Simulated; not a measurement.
# 3-layer Al2O2 (AB) in a perpendicular field, part 3 of 4

Aim: how the 3-layer Al2O2 (AB) screens a field along its normal, and what the field does to its bands. A positive field points along +c.

Plane-wave DFT, PBEsol-D3(BJ), built-in PAW.

So far, gap along the path (eV): step 3 (single point, field 0) 0.970; step 5 (field -0.05 V/Å) 0.900; step 6 (field 0.1 V/Å) 0.798; step 7 (field 0.2 V/Å) 0.465; step 8 (field 0.3 V/Å) 0.239.

## 9. Response, atoms held

This step: plane-wave DFT, PBEsol-D3(BJ), built-in PAW; response to a field along the normal, atoms held.

The dipoles give the slope, and the difference of two potentials shows where the field is screened.

This step gave:

- equivalent conductor thickness p/(ε₀AE): 14.25 Å
- distance between the outer atoms: 16.93 Å

Table of dipole of the cell by applied field:

```
applied field (V/Å)  dipole of the cell (e·Å)
             -0.050                   -0.0293
              0.000                    4.3e-7
              0.050                    0.0293
              0.100                    0.0586
              0.200                     0.118
              0.300                     0.182
```

Local field over the applied field, running mean. From the potentials at -0.05 and 0.05 V/Å; running mean over 2.5 Å. Table of local field over applied field by z:

z (Å), local field over applied field and a bar from the least value:
```
      4.5      1.000 ##############################
      5.0      0.999 ##############################
      5.5      0.997 ##############################
      6.0      0.989 ##############################
      6.5      0.965 #############################
      7.0      0.901 ###########################
      7.5      0.776 ######################
      8.0      0.624 #################
      8.5      0.467 ###########
      9.0      0.338 #######
      9.5      0.229 ###
     10.0      0.162 #
     10.5      0.147 
     11.0      0.158 
     11.5      0.145 
     12.0      0.165 #
     12.5      0.234 ###
     13.0      0.324 ######
     13.5      0.395 #########
     14.0      0.433 ##########
     14.5      0.431 ##########
     15.0      0.389 #########
     15.5      0.316 ######
     16.0      0.224 ###
     16.5      0.160 #
     17.0      0.146 
     17.5      0.156 
     18.0      0.145 
     18.5      0.166 #
     19.0      0.237 ###
     19.5      0.328 ######
     20.0      0.397 #########
     20.5      0.434 ##########
     21.0      0.431 ##########
     21.5      0.387 ########
     22.0      0.313 ######
     22.5      0.222 ###
     23.0      0.159 
     23.5      0.146 
     24.0      0.158 
     24.5      0.147 
     25.0      0.168 #
     25.5      0.243 ###
     26.0      0.355 #######
     26.5      0.487 ############
     27.0      0.646 ##################
     27.5      0.797 #######################
     28.0      0.913 ###########################
     28.5      0.970 #############################
     29.0      0.991 ##############################
     29.5      0.997 ##############################
     30.0      0.999 ##############################
     30.5      1.000 ##############################
```

The induced electron density oscillates, so the rows of the table below give means over windows of 0.5 Å about each position, cut where the curve ends. Its first 14 maxima inside the range that stand out by 2 % of the span (Å: e/Å³ per V/Å): 8.30: 0.00386, 9.17: 0.00147, 10.48: 0.00212, 12.23: 0.00136, 13.10: -5.5e-4, 14.85: 0.00319, 15.72: 0.00131, 17.03: 0.00201, 18.77: 0.00133, 19.50: -4.9e-4, 21.39: 0.00316, 22.12: 0.00136, 23.43: 0.00207, 25.18: 0.00135. Its first 14 minima: 8.88: 5.4e-4, 9.75: -0.00135, 11.50: -0.00207, 12.81: -0.00136, 13.54: -0.00316, 15.43: 4.9e-4, 16.15: -0.00133, 17.90: -0.00201, 19.21: -0.00131, 20.08: -0.00319, 21.83: 5.5e-4, 22.70: -0.00136, 24.45: -0.00212, 25.76: -0.00147.

Electrons, planar mean, per unit field. Table of induced electron density by z; means over each step:

```
z (Å)  induced electron density (e/Å³ per V/Å)
  4.5                                   1.1e-6
  5.0                                   3.9e-6
  5.5                                   1.4e-5
  6.0                                   4.7e-5
  6.5                                   1.6e-4
  7.0                                   4.9e-4
  7.5                                  0.00143
  8.0                                  0.00310
  8.5                                  0.00289
  9.0                                   1.0e-3
  9.5                                  -4.9e-4
 10.0                                   3.1e-5
 10.5                                  0.00180
 11.0                                  -1.7e-4
 11.5                                 -0.00175
 12.0                                   3.0e-4
 12.5                                   1.2e-4
 13.0                                  -9.4e-4
 13.5                                 -0.00269
 14.0                                 -0.00141
 14.5                                  0.00172
 15.0                                  0.00252
 15.5                                   9.2e-4
 16.0                                  -4.0e-4
 16.5                                   3.4e-5
 17.0                                  0.00175
 17.5                                  -1.7e-4
 18.0                                 -0.00174
 18.5                                   3.0e-4
 19.0                                   8.0e-5
 19.5                                  -9.7e-4
 20.0                                 -0.00272
 20.5                                 -0.00128
 21.0                                  0.00177
 21.5                                  0.00246
 22.0                                   9.6e-4
 22.5                                  -4.6e-4
 23.0                                   5.5e-5
 23.5                                  0.00175
 24.0                                  -2.4e-4
 24.5                                 -0.00180
 25.0                                   3.7e-4
 25.5                                   1.4e-4
 26.0                                 -0.00107
 26.5                                 -0.00319
 27.0                                 -0.00286
 27.5                                 -0.00124
 28.0                                  -4.3e-4
 28.5                                  -1.3e-4
 29.0                                  -4.1e-5
 29.5                                  -1.1e-5
 30.0                                  -3.3e-6
 30.5                                  -1.1e-6
```

The smaller of the gaps on the path and on the k-mesh, counted as 0 under 0.03 eV. Table of gap by applied field:

| applied field (V/Å) | gap (eV) |
| --- | --- |
| -0.050 | 0.900 |
| 0.000 | 0.970 |
| 0.050 | 0.900 |
| 0.100 | 0.798 |
| 0.200 | 0.466 |
| 0.300 | 0.239 |

By hand: between -0.05 and 0.05 V/Å the dipole changes by 0.05863 e·Å, a slope of 0.5863 e·Å²/V. A perfect conductor of thickness t has p = ε₀AEt, so t = 180.95 × 0.5863 / 7.447 = 14.25 Å (e/ε₀ = 180.95 V·Å, A in Å²).

The induced dipole is that of a conductor 14.25 Å thick.

## 10. Field on, atoms free, field 0.1 V/Å

This step: plane-wave DFT, PBEsol-D3(BJ), built-in PAW.

Now the atoms may follow the field. A weak field makes forces of meV/Å to tens of meV/Å, so the force tolerance is set well below the usual one.

Input file input.yaml:

```yaml
crystal:
  lattice:
    - [2.9323801798, 0.0, 0.0]
    - [-1.4661900899, 2.5395157292, 0.0]
    - [0.0, 0.0, 34.9294426566]
  atoms:
    - { symbol: O, position: [0.3333333333, 0.6666666667, 0.2576622848] }
    - { symbol: Al, position: [0.0, 0.0, 0.2767978826] }
    - { symbol: Al, position: [0.0, 0.0, 0.3512660362] }
    - { symbol: O, position: [0.3333333333, 0.6666666667, 0.3702393248] }
    - { symbol: O, position: [0.6666666667, 0.3333333333, 0.4439235483] }
    - { symbol: Al, position: [0.3333333333, 0.6666666667, 0.4628128071] }
    - { symbol: Al, position: [0.3333333333, 0.6666666667, 0.5371871929] }
    - { symbol: O, position: [0.6666666667, 0.3333333333, 0.5560764517] }
    - { symbol: O, position: [0.3333333333, 0.6666666667, 0.6297606752] }
    - { symbol: Al, position: [0.0, 0.0, 0.6487339638] }
    - { symbol: Al, position: [0.0, 0.0, 0.7232021174] }
    - { symbol: O, position: [0.3333333333, 0.6666666667, 0.7423377152] }
kpoints:
  mp_grid: { grid: [12, 12, 1] }
hamiltonian:
  xc: pbesol
  dispersion: d3bj
scf:
  occupations: { method: fermi_dirac, width: 0.05 }
  convergence: { dr2_threshold: 1.0e-10 }
efield:
  axis: 3
  dipole_correction: true
  ramp_position: 0.97
  ramp_width: 0.06
  amplitude: 0.1
relax:
  f_tol: 0.001
  max_steps: 60
output:
  write_potential: true
  write_density: true
  volumetric_format: npy
```

Launch:

```
$ dft run input.yaml --threads 4 --pin off --max-ram 6144MiB --backend cpu --events-out ev --progress --plain --runs-dir out
```

Numbers of over 12 decimals in the logs are rounded to 6 here.

The program printed:

```text
[...]
Crystal: 12 atoms, lattice volume = 260.113 Å³
Basis set: ecut = 420 eV, 5013 PW (Γ), exchange–correlation on 40×40×480 points (8 copies of the dense FFT grid, shifted against one another)
Bands: 39, of which v1, the nominal top of the filled ones, is band 27 counted from 1 (26 counted from 0)
Symmetry: 6 space group operations
k-points: 19 of 144 (time reversal used)
[...]
SCF iter   1: F=—  HF=-6535.189311 eV  |F-HF|=—  |Δ(HF+E_count)|=         —  Δρ=1.07e-1  dr2=3.06e1  ethr=3.10e-3  p=0.079 e·Å  D=5.49e-2 V/Å  ΔV_dip=-1.92 eV  dr2_dipole=1.94e-3  V_vac-E_F(+/−)=7.65/6.38 eV  ⟨swp⟩=9.8  Hψ=4250  notcnv=0  defer=9
[...]
SCF iter  15: F=-6526.137029 eV  HF=-6526.137029 eV  |F-HF|=3.64e-12  |Δ(HF+E_count)|=  9.09e-13  Δρ=5.44e-8  dr2=6.23e-12  ethr=1.00e-12  p=0.059 e·Å  D=4.08e-2 V/Å  ΔV_dip=-1.43 eV  dr2_dipole=1.54e-15  V_vac-E_F(+/−)=5.22/3.46 eV  ⟨swp⟩=7.0  Hψ=3453  notcnv=0
SCF 1 converged in 15 iterations: F = -6526.137029 eV  dr2 = 6.23e-12
[...]
relax step   1: F+E_penalty+E_count = -6526.13702941 eV  Δ(F+E_penalty+E_count) = +0.000e0 eV  max|allowed force component| = 4.836e-2 eV/Å  Δτ_max = 0.0000 Å  (15 SCF iters, accepted)
[...]
SCF iter   9: F=-6526.137411 eV  HF=-6526.137411 eV  |F-HF|=3.64e-11  |Δ(HF+E_count)|=  1.56e-10  Δρ=8.95e-8  dr2=2.03e-11  ethr=1.00e-12  p=0.064 e·Å  D=4.47e-2 V/Å  ΔV_dip=-1.56 eV  dr2_dipole=1.69e-14  V_vac-E_F(+/−)=5.14/3.52 eV  ⟨swp⟩=7.1  Hψ=3760  notcnv=0
SCF 2 converged in 9 iterations: F = -6526.137411 eV  dr2 = 2.03e-11
relax step   2: F+E_penalty+E_count = -6526.13741051 eV  Δ(F+E_penalty+E_count) = -3.811e-4 eV  max|allowed force component| = 2.159e-2 eV/Å  Δτ_max = 0.0046 Å  (9 SCF iters, accepted)
SCF iter   1: F=—  HF=-6526.137534 eV  |F-HF|=—  |Δ(HF+E_count)|=         —  Δρ=5.06e-4  dr2=5.85e-4  ethr=1.56e-5  p=0.064 e·Å  D=4.47e-2 V/Å  ΔV_dip=-1.56 eV  dr2_dipole=8.21e-5  V_vac-E_F(+/−)=5.14/3.52 eV  ⟨swp⟩=2.4  Hψ=1686  notcnv=0  defer=77
[...]
SCF iter   9: F=-6526.137464 eV  HF=-6526.137464 eV  |F-HF|=1.46e-11  |Δ(HF+E_count)|=  6.09e-11  Δρ=1.28e-7  dr2=4.01e-11  ethr=1.00e-12  p=0.068 e·Å  D=4.75e-2 V/Å  ΔV_dip=-1.66 eV  dr2_dipole=2.96e-13  V_vac-E_F(+/−)=5.08/3.56 eV  ⟨swp⟩=7.5  Hψ=3746  notcnv=0
SCF 3 converged in 9 iterations: F = -6526.137464 eV  dr2 = 4.01e-11
relax step   3: F+E_penalty+E_count = -6526.13746380 eV  Δ(F+E_penalty+E_count) = -5.329e-5 eV  max|allowed force component| = 7.255e-3 eV/Å  Δτ_max = 0.0067 Å  (9 SCF iters, accepted)
[...]
relax step   4: F+E_penalty+E_count = -6526.13748850 eV  Δ(F+E_penalty+E_count) = -2.470e-5 eV  max|allowed force component| = 2.094e-3 eV/Å  Δτ_max = 0.0054 Å  (8 SCF iters, accepted)
[...]
relax step   5: F+E_penalty+E_count = -6526.13720675 eV  Δ(F+E_penalty+E_count) = +2.818e-4 eV  max|allowed force component| = 3.812e-2 eV/Å  Δτ_max = 0.0039 Å  (8 SCF iters, rejected (line search))
SCF iter   1: F=—  HF=-6526.137550 eV  |F-HF|=—  |Δ(HF+E_count)|=         —  Δρ=2.25e-4  dr2=3.29e-4  ethr=4.62e-6  p=0.061 e·Å  D=4.22e-2 V/Å  ΔV_dip=-1.47 eV  dr2_dipole=2.72e-4  V_vac-E_F(+/−)=5.19/3.48 eV  ⟨swp⟩=2.0  Hψ=1628  notcnv=0  defer=77
[...]
SCF iter   9: F=-6526.137490 eV  HF=-6526.137490 eV  |F-HF|=4.55e-12  |Δ(HF+E_count)|=  3.64e-11  Δρ=8.68e-8  dr2=1.82e-11  ethr=1.00e-12  p=0.068 e·Å  D=4.72e-2 V/Å  ΔV_dip=-1.65 eV  dr2_dipole=6.93e-13  V_vac-E_F(+/−)=5.09/3.55 eV  ⟨swp⟩=7.0  Hψ=3681  notcnv=0
SCF 6 converged in 9 iterations: F = -6526.137490 eV  dr2 = 1.82e-11
relax step   6: F+E_penalty+E_count = -6526.13748972 eV  Δ(F+E_penalty+E_count) = -1.213e-6 eV  max|allowed force component| = 1.628e-5 eV/Å  Δτ_max = 0.0009 Å  (9 SCF iters, accepted)
[...]
the band table was solved once a step of the walk had ended and its energy, with any forces and stress, was formed, with the checks that follow a solve (5063 applications of the Hamiltonian). They found nothing against the state; the energy, forces and stress were not computed again (output.eigenvalues in the input reference)
[...]
SCF converged after 9 iterations
Free energy (F): -6526.137490 eV
[...]
Internal energy: -6526.137484 eV  (E = F + TS)
E sigma→0 (E₀):  -6526.137487 eV
Entropy (-TS):   -0.000006 eV (-0.000 meV/atom)
Fermi energy:    2.409458 eV
Dipole field:    D = 0.047201 V/Å  (p = 0.067850 e·Å, saw-weighted, corrected)
Work function:   not extracted (applied field tilts the vacuum); planar V_es + V_field profile in the machine report
[...]
--- Forces (eV/Å), atoms counted from 1 ---
  atom   1  O      0.00000000     0.00000000     0.00000851
  atom   2  Al     0.00000000     0.00000000    -0.00001587
  atom   3  Al     0.00000000     0.00000000     0.00001374
  atom   4  O     -0.00000000     0.00000000    -0.00000781
  atom   5  O      0.00000000     0.00000000     0.00000278
  atom   6  Al     0.00000000     0.00000000    -0.00000227
  atom   7  Al     0.00000000     0.00000000     0.00001609
  atom   8  O     -0.00000000     0.00000000    -0.00001250
  atom   9  O      0.00000000     0.00000000     0.00000687
  atom  10  Al     0.00000000     0.00000000    -0.00000610
  atom  11  Al     0.00000000     0.00000000     0.00000219
  atom  12  O      0.00000000     0.00000000    -0.00000786
  max |Σ_I F_I| component: 2.23e-6 eV/Å
--- Band table (eV; the first three rows and the last of 19) ---
  k-point 0: bands = [... 23 lower, -2.7139, -1.0986, -0.6674, -0.1122, 3.3439, 3.6752, 4.2170, 5.7780, ... 8 higher]
  k-point 1: bands = [... 23 lower, -2.7627, -0.8638, -0.5047, -0.0184, 3.6981, 4.0009, 4.5080, 5.9752, ... 8 higher]
  k-point 2: bands = [... 23 lower, -2.8893, -0.4498, -0.1916, 0.1676, 4.5232, 4.7677, 5.1784, 6.4451, ... 8 higher]
  k-point 18: bands = [... 23 lower, -2.3667, 1.7112, 1.9124, 1.9704, 3.0502, 3.2516, 3.2949, 5.9622, ... 8 higher]
--- Relaxed structure (6 steps of the walk, 5 accepted, 0 SCFs on fresh bases) ---
  F+E_penalty+E_count = -6526.13748972 eV   max|allowed force component| = 1.628e-5 eV/Å
  atoms:
    - { symbol: O, position: [0.333333, 0.666667, 0.257570] }
[...]
- { symbol: Al, position: [-1.233581138292886e-17, -3.083952846216892e-17, 0.351268] }
    - { symbol: O, position: [0.333333, 0.666667, 0.370152] }
    - { symbol: O, position: [0.666667, 0.333333, 0.443936] }
    - { symbol: Al, position: [0.333333, 0.666667, 0.462922] }
    - { symbol: Al, position: [0.333333, 0.666667, 0.537297] }
    - { symbol: O, position: [0.666667, 0.333333, 0.556092] }
    - { symbol: O, position: [0.333333, 0.666667, 0.629696] }
[...]
- { symbol: O, position: [0.333333, 0.666667, 0.742276] }
```

Run time: 53 s. Hardware: 4 threads of Arm Neoverse N1, shared host; peak memory 0.59 GiB.

Hardly anything moved in the relaxation; the energy changed by under 0.2 meV an atom.

Numbers from this step:

| Property | Result |
| --- | --- |
| dipole along the normal | 0.06785 e·Å |

The relaxation took 6 steps and lowered the energy by 4.6e-4 eV; the largest force on the free atoms ends at 1.6e-5 eV/Å.

The dipole is 0.0679 e·Å, and the gap on the mesh 0.888 eV.

## 11. Relaxing in the field, field -0.1 V/Å

The opposite sign, again from the field-free geometry; the difference of the two cancels what relaxes without a field.

input.yaml, as its differences from that of step 10:

```diff
@@ -31,3 +31,3 @@
   ramp_width: 0.06
-  amplitude: 0.1
+  amplitude: -0.1
 relax:
```

The program printed:

```text
[...]
Crystal: 12 atoms, lattice volume = 260.113 Å³
Basis set: ecut = 420 eV, 5013 PW (Γ), exchange–correlation on 40×40×480 points (8 copies of the dense FFT grid, shifted against one another)
Bands: 39, of which v1, the nominal top of the filled ones, is band 27 counted from 1 (26 counted from 0)
Symmetry: 6 space group operations
k-points: 19 of 144 (time reversal used)
[...]
- { symbol: O, position: [0.666667, 0.333333, 0.443908] }
    - { symbol: Al, position: [0.333333, 0.666667, 0.462703] }
    - { symbol: Al, position: [0.333333, 0.666667, 0.537078] }
    - { symbol: O, position: [0.666667, 0.333333, 0.556064] }
    - { symbol: O, position: [0.333333, 0.666667, 0.629848] }
    - { symbol: Al, position: [-1.233581138292886e-17, -3.083952846216892e-17, 0.648732] }
[...]
- { symbol: O, position: [0.333333, 0.666667, 0.742430] }
[key lines of the parts left out:]
SCF converged after 9 iterations
Free energy (F): -6526.137490 eV
Fermi energy:    2.409458 eV
Dipole field:    D = -0.047201 V/Å  (p = -0.067850 e·Å, saw-weighted, corrected)
```

The job ended after 52 s (4 threads; peak memory 0.59 GiB; 3.1 min of CPU time).

Hardly anything moved in the relaxation; the energy changed by under 0.2 meV an atom.

Numbers from this step:

```yaml
dipole_along_the_normal: -0.06785 e·Å
```

The relaxation took 6 steps and lowered the energy by 4.6e-4 eV; the largest force on the free atoms ends at 1.6e-5 eV/Å.

The dipole is -0.0679 e·Å, and the gap on the mesh 0.888 eV.

## 12. Response, atoms relaxed

This step: plane-wave DFT, PBEsol-D3(BJ), built-in PAW; response to a field along the normal, atoms relaxed.

The same analysis on the two relaxed runs holds the ionic part too; their mesh is coarser, so small differences from the held value can come from that.

This step gave:

```
equivalent conductor thickness p/(ε₀AE) : 16.49 Å
```

Dipole of the cell against applied field:

```csv
applied field (V/Å),dipole of the cell (e·Å)
-0.1000,-0.0679
0.1000,0.0679
```

The local field over applied field oscillates, so the rows of the table below give means over windows of 1 Å about each position, cut where the curve ends. Its maxima inside the range that stand out by 2 % of the span (Å: value): 7.9: 0.686, 9.8: 0.217, 12.2: 0.211, 14.0: 0.632, 15.0: 0.221, 17.0: 0.108, 17.9: 0.108, 19.9: 0.221, 21.0: 0.632, 22.7: 0.211, 25.2: 0.217, 27.1: 0.686. Its minima: 7.4: 0.643, 9.3: 0.134, 10.8: -0.116, 12.5: 0.127, 14.7: 0.166, 15.7: -0.0879, 17.5: 0.0753, 19.2: -0.0879, 20.2: 0.166, 22.4: 0.127, 24.2: -0.116, 25.6: 0.134, 27.5: 0.643.

Local field over the applied field, running mean. From the potentials at -0.1 and 0.1 V/Å; running mean over 2.5 Å. Table of local field over applied field by z; means over each step:

z (Å), local field over applied field and a bar from the least value:
```
        5      0.999 ##############################
        6      0.985 ##############################
        7      0.804 #########################
        8      0.629 ####################
        9      0.231 #########
       10      0.115 ######
       11     -0.099 
       12      0.126 ######
       13      0.229 #########
       14      0.525 #################
       15      0.170 #######
       16     -0.059 #
       17      0.068 #####
       18      0.061 ####
       19     -0.056 #
       20      0.190 ########
       21      0.534 #################
       22      0.210 ########
       23      0.111 ######
       24     -0.098 
       25      0.129 ######
       26      0.251 ##########
       27      0.644 ####################
       28      0.827 #########################
       29      0.987 ##############################
       30      0.999 ##############################
```

The induced electron density oscillates, so the rows of the table below give means over windows of 1 Å about each position, cut where the curve ends. Its maxima inside the range that stand out by 2 % of the span (Å: e/Å³ per V/Å): 8.6: 0.0422, 10.6: 0.00171, 12.5: 0.0394, 14.6: -0.00143, 15.9: 0.00695, 19.8: 0.0107, 21.7: 0.0408, 23.6: 0.00174, 25.6: 0.0397. Its minima: 9.3: -0.0397, 11.4: -0.00174, 13.2: -0.0408, 15.1: -0.0107, 19.1: -0.00695, 20.4: 0.00143, 22.4: -0.0394, 24.3: -0.00171, 26.3: -0.0422.

Electrons, planar mean, per unit field. Induced electron density against z; means over each step:

| z (Å) | induced electron density (e/Å³ per V/Å) |
| --- | --- |
| 5 | 4.5e-6 |
| 6 | 5.6e-5 |
| 7 | 7.1e-4 |
| 8 | 0.0121 |
| 9 | 8.5e-4 |
| 10 | -0.00920 |
| 11 | -8.9e-5 |
| 12 | 0.0115 |
| 13 | -0.00543 |
| 14 | -0.00916 |
| 15 | -0.00602 |
| 16 | 0.00370 |
| 17 | 8.9e-4 |
| 18 | -1.0e-3 |
| 19 | -0.00334 |
| 20 | 0.00587 |
| 21 | 0.0114 |
| 22 | 6.6e-4 |
| 23 | -0.00900 |
| 24 | -1.2e-4 |
| 25 | 0.0118 |
| 26 | -0.00580 |
| 27 | -0.00977 |
| 28 | -5.8e-4 |
| 29 | -4.7e-5 |
| 30 | -3.8e-6 |

The induced dipole is that of a conductor 16.49 Å thick.

(Continued in part 4 of 4.)

[Logs are printed without paths, hosts, clocks, repeated set-up lines and the standing remarks that a program may print on its own settings, such as how far it seeks lower states.]

[Hosts, paths, dates, database ids (printed as entryN), source tags and the programs' standing remarks are cut or masked in the printed files.]

[Maps of the electrostatic potential energy from the program leave out the sawtooth potential of an applied field or a dipole correction, so their vacuum need not be flat; planar profiles and work functions include it.]
